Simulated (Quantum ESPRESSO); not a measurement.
# InP (4H polytype, cell built by hand): band edges, effective masses and transport, part 5 of 6

Aim: where do the bands of InP (4H polytype, cell built by hand) have their extrema, how heavy are electrons and holes, and what Seebeck coefficient follows?

Quantum ESPRESSO 7.5; DFT PBEsol, scalar-relativistic, plane waves, GBRV ultrasoft pseudopotentials.

So far, gap on the ground-state mesh (eV): step 2 (a first look on a coarse mesh) 0.606; step 3 (relaxing cell and atoms, occupations fixed, SCF threshold …) 0.635. The relaxed cell has a = 4.139, c = 13.544 Å (conventional setting).

### Step 6. Bands along a path

The levels are followed along a path through the zone.

A path through the symmetry points, for the eye.

The input, bands.in:

```
&CONTROL
  verbosity = 'high'
  calculation = 'bands'
  prefix      = 'x'
  outdir      = './tmp'
  pseudo_dir  = './pseudo'
/
&SYSTEM
  nbnd = 50
  ibrav       = 0
  nat         = 8
  ntyp        = 2
  ecutwfc     = 40.0
  ecutrho     = 240.0
  occupations = 'fixed'
/
&ELECTRONS
  diago_full_acc = .true.
  diago_thr_init = 1.0d-9
  conv_thr         = 1.0d-12
  mixing_beta      = 0.7
  electron_maxstep = 100
/
ATOMIC_SPECIES
 In    114.8180  In.upf
 P      30.9738  P.upf
CELL_PARAMETERS angstrom
     4.139487083    0.000000000    0.000000000
    -2.069743542    3.584900972    0.000000000
     0.000000000    0.000000000   13.543865711
ATOMIC_POSITIONS crystal
 In     0.666666667   0.333333333  -0.000027314
 In     0.000000000   0.000000000   0.250088228
 In     0.333333333   0.666666667   0.499972686
 In     0.000000000   0.000000000   0.750088228
 P      0.666666667   0.333333333   0.187731420
 P      0.000000000   0.000000000   0.437207666
 P      0.333333333   0.666666667   0.687731420
 P      0.000000000   0.000000000   0.937207666
K_POINTS crystal
 75
   0.000000000  0.000000000  0.000000000 1
   0.062500000  0.000000000  0.000000000 1
   0.125000000  0.000000000  0.000000000 1
   0.187500000  0.000000000  0.000000000 1
   0.250000000  0.000000000  0.000000000 1
   0.312500000  0.000000000  0.000000000 1
   0.375000000  0.000000000  0.000000000 1
   0.437500000  0.000000000  0.000000000 1
      [... 67 more points cut here ...]
```

Run with:

```bash
$ OMP_NUM_THREADS=1 mpirun -n 4 pw.x -nk 4 -in bands.in > bands.out
```

What it wrote:

```text
[banner, memory and clock lines left out]
Program PWSCF v.7.5

     Atomic positions and unit cell read from directory:
     ./tmp/x.save/

     Message from routine setup:
     using ibrav=0 with symmetry is DISCOURAGED, use correct ibrav instead

     G-vector sticks info

     bravais-lattice index     =            0
     lattice parameter (alat)  =       7.8225  a.u.
     unit-cell volume          =    1356.3224 (a.u.)^3
     number of atoms/cell      =            8
     number of atomic types    =            2
     number of electrons       =        72.00
     number of Kohn-Sham states=           50
     kinetic-energy cutoff     =      40.0000  Ry
     charge density cutoff     =     240.0000  Ry
     Exchange-correlation= SLA  PW   PSX  PSC
                           (   1   4  10   8   0   0   0)

     celldm(1)=   7.822497  celldm(2)=   0.000000  celldm(3)=   0.000000
     celldm(4)=   0.000000  celldm(5)=   0.000000  celldm(6)=   0.000000

     crystal axes: (cart. coord. in units of alat)
               a(1) = (   1.000000   0.000000   0.000000 )
               a(2) = (  -0.500000   0.866025   0.000000 )
               a(3) = (   0.000000   0.000000   3.271871 )

     reciprocal axes: (cart. coord. in units 2 pi/alat)
               b(1) = (  1.000000  0.577350 -0.000000 )
               b(2) = (  0.000000  1.154701  0.000000 )
               b(3) = (  0.000000 -0.000000  0.305636 )

     PseudoPot. # 1 for In read from file:
     ./pseudo/In.upf
     Pseudo is Ultrasoft + core correction, Zval = 13.0
     Using radial grid of  889 points,  6 beta functions with:
                l(1) =   0
                l(2) =   0
                l(3) =   1
                l(4) =   1
                l(5) =   2
                l(6) =   2
     Q(r) pseudized with  6 coefficients,  rinner =    1.400   1.400   1.400
                                                       1.400   1.400

     PseudoPot. # 2 for P  read from file:
     ./pseudo/P.upf
     Pseudo is Ultrasoft + core correction, Zval =  5.0
     Using radial grid of  903 points,  6 beta functions with:
                l(1) =   0
                l(2) =   0
                l(3) =   1
                l(4) =   1
                l(5) =   2
                l(6) =   2
     Q(r) pseudized with  8 coefficients,  rinner =    1.300   1.300   1.300
                                                       1.300   1.300

     atomic species   valence    mass     pseudopotential
     In               13.00   114.81800     In( 1.00)
     P                 5.00    30.97380     P ( 1.00)

     12 Sym. Ops. (no inversion) found ( 6 have fractional translation)

   Cartesian axes

     site n.     atom                  positions (alat units)
         1        In     tau(   1) = (   0.5000000   0.2886751  -0.0000894  )
         2        In     tau(   2) = (   0.0000000   0.0000000   0.8182563  )
         3        In     tau(   3) = (  -0.0000000   0.5773503   1.6358459  )
         4        In     tau(   4) = (   0.0000000   0.0000000   2.4541916  )
         5        P      tau(   5) = (   0.5000000   0.2886751   0.6142329  )
         6        P      tau(   6) = (   0.0000000   0.0000000   1.4304869  )
         7        P      tau(   7) = (  -0.0000000   0.5773503   2.2501682  )
         8        P      tau(   8) = (   0.0000000   0.0000000   3.0664221  )

   Crystallographic axes

     site n.     atom                  positions (cryst. coord.)
         1        In     tau(   1) = (  0.6666667  0.3333333 -0.0000273  )
         2        In     tau(   2) = (  0.0000000  0.0000000  0.2500882  )
         3        In     tau(   3) = (  0.3333333  0.6666667  0.4999727  )
         4        In     tau(   4) = (  0.0000000  0.0000000  0.7500882  )
         5        P      tau(   5) = (  0.6666667  0.3333333  0.1877314  )
         6        P      tau(   6) = (  0.0000000  0.0000000  0.4372077  )
         7        P      tau(   7) = (  0.3333333  0.6666667  0.6877314  )
         8        P      tau(   8) = (  0.0000000  0.0000000  0.9372077  )

     number of k points=    75
                       cart. coord. in units 2pi/alat
        k(    1) = (   0.0000000   0.0000000   0.0000000), wk =   0.0266667
        k(    2) = (   0.0625000   0.0360844   0.0000000), wk =   0.0266667
        k(    3) = (   0.1250000   0.0721688   0.0000000), wk =   0.0266667
        k(    4) = (   0.1875000   0.1082532   0.0000000), wk =   0.0266667
        k(    5) = (   0.2500000   0.1443376   0.0000000), wk =   0.0266667
        k(    6) = (   0.3125000   0.1804220   0.0000000), wk =   0.0266667
        [...]

                       cryst. coord.
        k(    1) = (   0.0000000   0.0000000   0.0000000), wk =   0.0266667
        k(    2) = (   0.0625000   0.0000000   0.0000000), wk =   0.0266667
        k(    3) = (   0.1250000   0.0000000   0.0000000), wk =   0.0266667
        k(    4) = (   0.1875000   0.0000000   0.0000000), wk =   0.0266667
        k(    5) = (   0.2500000   0.0000000   0.0000000), wk =   0.0266667
        k(    6) = (   0.3125000   0.0000000   0.0000000), wk =   0.0266667
        [...]

     Dense  grid:    85129 G-vectors     FFT dimensions: (  40,  40, 128)

     Smooth grid:    46423 G-vectors     FFT dimensions: (  32,  32, 108)

     Dynamical RAM for                 wfc:       4.42 MB

     Dynamical RAM for     wfc (w. buffer):       4.42 MB

     Dynamical RAM for           str. fact:       2.60 MB

     Dynamical RAM for           local pot:       0.00 MB

     Dynamical RAM for          nlocal pot:      12.73 MB

     Dynamical RAM for                qrad:       2.49 MB

     Dynamical RAM for          rho,v,vnew:       8.58 MB

     Dynamical RAM for           G-vectors:       5.23 MB

     Dynamical RAM for          h,s,v(r/c):       0.46 MB

     Dynamical RAM for          <psi|beta>:       0.11 MB

     Dynamical RAM for                 psi:       8.84 MB

     Dynamical RAM for                hpsi:       8.84 MB

     Dynamical RAM for                spsi:       8.84 MB

     Dynamical RAM for      wfcinit/wfcrot:       8.90 MB

     Dynamical RAM for           addusdens:      62.67 MB

     The potential is recalculated from file :
     ./tmp/x.save/charge-density

     Starting wfcs are   52 randomized atomic wfcs

     Band Structure Calculation
     Davidson diagonalization with overlap

     Computing kpt #:     1  of    19 on this pool

     Computing kpt #:     2  of    19 on this pool

     Computing kpt #:     3  of    19 on this pool

     Computing kpt #:     4  of    19 on this pool

     Computing kpt #:     5  of    19 on this pool

     Computing kpt #:     6  of    19 on this pool

     Computing kpt #:     7  of    19 on this pool

     Computing kpt #:     8  of    19 on this pool

     Computing kpt #:     9  of    19 on this pool

     Computing kpt #:    10  of    19 on this pool

     Computing kpt #:    11  of    19 on this pool

     Computing kpt #:    12  of    19 on this pool

     Computing kpt #:    13  of    19 on this pool

     Computing kpt #:    14  of    19 on this pool

     Computing kpt #:    15  of    19 on this pool

     Computing kpt #:    16  of    19 on this pool

     Computing kpt #:    17  of    19 on this pool

     Computing kpt #:    18  of    19 on this pool

     Computing kpt #:    19  of    19 on this pool

     ethr =  1.00E-09,  avg # of iterations = 50.3

     End of band structure calculation

          k = 0.0000 0.0000 0.0000 (  5769 PWs)   bands (ev):

    -7.3799  -7.3211  -7.3192  -7.2559  -7.2521  -7.2521  -7.2413  -7.2413
    -7.2286  -7.2286  -7.2208  -7.2208  -7.1089  -7.1089  -7.1058  -7.1058
    -7.0919  -7.0919  -7.0852  -7.0852  -4.6620  -3.9785  -3.9709  -2.8955
     1.0935   3.4046   3.4209   5.9070   5.9070   6.3398   6.3398   6.3746
     6.3746   6.8821   6.9361   6.9361   7.5706   8.1897   8.5018   8.7841
    10.8591  10.8591  11.0003  11.3079  11.3079  11.7409  11.7409  11.9791
    11.9791  12.0439

          k = 0.0625 0.0361 0.0000 (  5757 PWs)   bands (ev):

    -7.3814  -7.3253  -7.3224  -7.2577  -7.2538  -7.2500  -7.2388  -7.2382
    -7.2269  -7.2262  -7.2190  -7.2180  -7.1110  -7.1098  -7.1058  -7.1046
    -7.0935  -7.0919  -7.0863  -7.0844  -4.6212  -3.9417  -3.9341  -2.8657
     1.1159   3.3883   3.4055   5.5833   5.8303   6.0595   6.1079   6.2811
     6.3099   6.4125   6.8388   6.8939   8.0340   8.4855   8.7782   9.0495
    10.7692  10.9352  11.0604  11.1292  11.4287  11.4390  11.8150  11.9080
    12.0574  12.1371

          k = 0.1250 0.0722 0.0000 (  5769 PWs)   bands (ev):

    -7.3862  -7.3370  -7.3318  -7.2721  -7.2489  -7.2444  -7.2319  -7.2308
    -7.2217  -7.2193  -7.2141  -7.2104  -7.1162  -7.1108  -7.1070  -7.1025
    -7.0980  -7.0918  -7.0894  -7.0823  -4.5004  -3.8332  -3.8254  -2.7790
     1.1772   3.3121   3.3322   4.9282   5.4581   5.5362   5.6325   5.7421
[...]
12.0577  12.5423

          k = 0.1875 0.1083 0.0000 (  5768 PWs)   bands (ev):

[...]
5.9009   5.9079   6.4880   6.5938   8.9119   9.2661   9.4498   9.9142
    10.4666  10.5935  11.1748  11.3854  11.5836  11.8235  12.0491  12.2194
    12.4296  12.8992

     [... levels at further points cut ...]
          k = 0.3333 0.5774 0.0000 (  5832 PWs)   bands (ev):

    -7.4069  -7.4034  -7.3997  -7.3997  -7.2116  -7.2116  -7.1870  -7.1842
    -7.1842  -7.1763  -7.1724  -7.1724  -7.1180  -7.1180  -7.1132  -7.1036
    -7.1014  -7.1014  -7.0857  -7.0857  -2.4069  -2.3698  -2.3698  -2.3668
     1.1687   1.3453   1.3453   1.6098   3.2079   3.2079   4.1120   4.1120
     4.3208   4.9445   4.9445   5.4626   9.4430  10.0439  10.0439  10.3234
    10.3234  11.2401  12.1627  12.1627  12.4604  13.1428  13.5440  13.5440
    13.6990  14.1364

     XML data file, pseudopotentials, collected wavefunctions
```

Elapsed: 1.9 min, on 4 MPI ranks of Arm Neoverse V2, shared host; peak memory 0.13 GiB.

Electronic bands along the path, in eV, zero at the Fermi or highest occupied level of the dense run; v1 is the highest filled band, c1 the lowest empty one:

```csv
point,v4,v3,v2,v1,c1,c2,c3,c4
Γ,-0.56,-0.05,0.00,0.00,0.63,1.25,1.57,1.85
halfway,-1.27,-1.27,-0.73,-0.54,2.00,2.20,2.46,2.96
M,-1.79,-1.77,-1.29,-1.01,1.43,1.53,1.84,2.46
halfway,-2.10,-1.99,-1.57,-1.50,2.08,2.29,3.08,3.61
K,-2.62,-1.99,-1.99,-1.47,2.51,3.11,3.11,3.39
halfway,-1.87,-1.61,-1.20,-0.79,2.76,2.86,3.02,3.30
Γ,-0.56,-0.05,0.00,0.00,0.63,1.25,1.57,1.85
halfway,-0.38,-0.38,-0.05,-0.05,1.15,1.28,1.49,1.85
A,-0.19,-0.19,-0.19,-0.19,1.37,1.37,1.67,1.67
halfway,-1.04,-1.04,-0.78,-0.78,1.98,1.98,2.61,2.61
L,-1.82,-1.82,-1.27,-1.27,1.82,1.82,2.23,2.23
halfway,-2.26,-2.26,-1.53,-1.53,2.67,2.67,2.87,2.87
H,-2.07,-2.07,-1.81,-1.81,2.47,2.47,3.40,3.40
halfway,-1.51,-1.51,-0.92,-0.92,2.47,2.47,3.39,3.39
A,-0.19,-0.19,-0.19,-0.19,1.37,1.37,1.67,1.67
jump to L,-1.82,-1.82,-1.27,-1.27,1.82,1.82,2.23,2.23
halfway,-1.87,-1.53,-1.49,-1.08,1.64,1.69,1.93,2.36
M,-1.79,-1.77,-1.29,-1.01,1.43,1.53,1.84,2.46
jump to H,-2.07,-2.07,-1.81,-1.81,2.47,2.47,3.40,3.40
halfway,-2.46,-1.90,-1.90,-1.66,2.68,2.68,2.77,3.99
K,-2.62,-1.99,-1.99,-1.47,2.51,3.11,3.11,3.39
```

On this path the gap is direct, 0.63 eV, with the valence top at Γ and the conduction bottom at Γ.

[end of part 5 of 6]

[Launcher and loader lines and one remark on files are left out of these logs.]

[Logs are printed without paths, hosts, clocks, repeated set-up lines and the standing remarks that a program may print on its own settings, such as how far it seeks lower states.]

[Hosts, paths, dates, database ids (printed as entryN), source tags and the programs' standing remarks are cut or masked in the printed files.]
